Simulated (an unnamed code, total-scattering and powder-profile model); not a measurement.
# Reading a pair distribution function

The sample is crystalline Be3Ga. G(r) = 4πr[ρ(r) − ρ₀] is calculated in real space: each pair gives a Gaussian of variance (Ui + Uj)(1 − δ₂/r² + Qbroad²r²) and weight bi bj/⟨b⟩², damped by exp(−(Qdamp r)²/2) and cut at Qmax. Settings: neutron weights, Uiso Ga 0.007, Be 0.0113 Å², Qmax 40 Å⁻¹, Qdamp 0.02 Å⁻¹, Qbroad 0 Å⁻¹, δ₂ 2.5 Å², r up to 20.0 Å.

r (Å), G (Å⁻²) and a bar:
```
     0.90      -1.11 ##########
     1.10      -1.35 ##########
     1.20      -1.47 ##########
     1.40      -1.72 ##########
     1.50      -1.84 #########
     1.70      -2.09 #########
     1.80      -2.21 #########
     2.00      -2.45 ########
     2.20      -0.99 ###########
     2.30       5.36 ####################
     2.50      12.14 ##############################
     2.60       2.60 ################
     2.80      -3.36 #######
     3.00      -3.66 #######
     3.10      -3.65 #######
     3.30      -1.26 ##########
     3.40       0.98 #############
     3.60      -1.84 #########
     3.70      -3.79 #######
     3.90      -3.83 ######
     4.10       6.27 #####################
     4.20      11.75 #############################
     4.40       1.39 ##############
     4.50      -3.49 #######
     4.70      -2.58 ########
     4.80       0.40 #############
     5.00      -1.44 ##########
     5.20      -3.49 #######
     5.30       0.67 #############
     5.50       5.19 ###################
     5.60       0.15 ############
     5.80      -4.80 #####
     6.00      -3.40 #######
     6.10      -4.07 ######
     6.30       4.69 ###################
     6.40      12.38 ##############################
     6.60       3.68 #################
     6.70      -3.25 #######
     6.90      -5.60 ####
     7.10      -3.34 #######
     7.20       1.72 ##############
     7.40       3.11 ################
     7.50      -0.70 ###########
     7.70       0.01 ############
     7.90      -2.70 ########
     8.00      -1.61 ##########
     8.20      -2.29 #########
     8.30      -2.75 ########
     8.50       0.07 ############
     8.60       3.33 #################
     8.80      12.47 ##############################
     9.00      -3.70 #######
     9.10      -8.30 
     9.30      -2.33 #########
     9.40       2.54 ################
     9.60      -2.33 #########
     9.70      -5.31 ####
     9.90      -2.17 #########
    10.10       2.26 ###############
    10.20       0.21 ############
    10.40       0.92 #############
    10.50       4.67 ###################
    10.70       5.75 ####################
    10.90      -2.27 #########
    11.00      -2.02 #########
    11.20       0.27 ############
    11.30      -1.84 #########
    11.50      -3.15 #######
    11.60      -1.52 ##########
    11.80      -4.17 ######
```

**Question.** Assign the peaks at low r and give the coordination.

| maximum (Å) | G (Å⁻²) | heaviest pairs near it |
| --- | --- | --- |
| 2.44 | 15.1 | Be–Be 2.436 Å, 8 per Be on average; Ga–Be 2.436 Å, 12 per Ga on average |
| 3.44 | 1.3 | Be–Be 3.446 Å, 6 per Be on average; Ga–Ga 3.446 Å, 6 per Ga on average |
| 4.22 | 11.9 | Be–Be 4.220 Å, 16 per Be on average; Ga–Be 4.220 Å, 24 per Ga on average |

Weights bi bj/⟨b⟩² an atom pair: Ga–Ga 0.90, Ga–Be 0.97, Be–Be 1.03.

Some elements scatter nearly alike (Ga and Be), so their split among the neighbours comes from the model, not from G(r).

Below the shortest distance G follows −4πρ₀r with ρ₀ = 0.0978 Å⁻³, a slope of -1.229 Å⁻³. The cut at Qmax adds ripples of period 2π/Qmax = 0.16 Å.

The structure:

Space group Pm-3m (no. 221), a = 3.4457 Å.

| site | atom | x | y | z |
| --- | --- | --- | --- | --- |
| 1a | Ga | 0 | 0 | 0 |
| 3c | Be | 1/2 | 1/2 | 0 |

The structure is made up (other elements in a known structure type) and was relaxed with DFT (PBEsol) in that symmetry; it need not be stable.

Cost of the run (unnamed code, cell relaxation, PBEsol, Be3Ga, 4 atoms, k-mesh 7×7×7, cutoff 420 eV): 2 s of wall time on 4 threads of Arm Neoverse V1, shared host.

[Logs are printed without paths, hosts, clocks, repeated set-up lines and the standing remarks that a program may print on its own settings, such as how far it seeks lower states.]

[A formula made up here can match a known compound.]
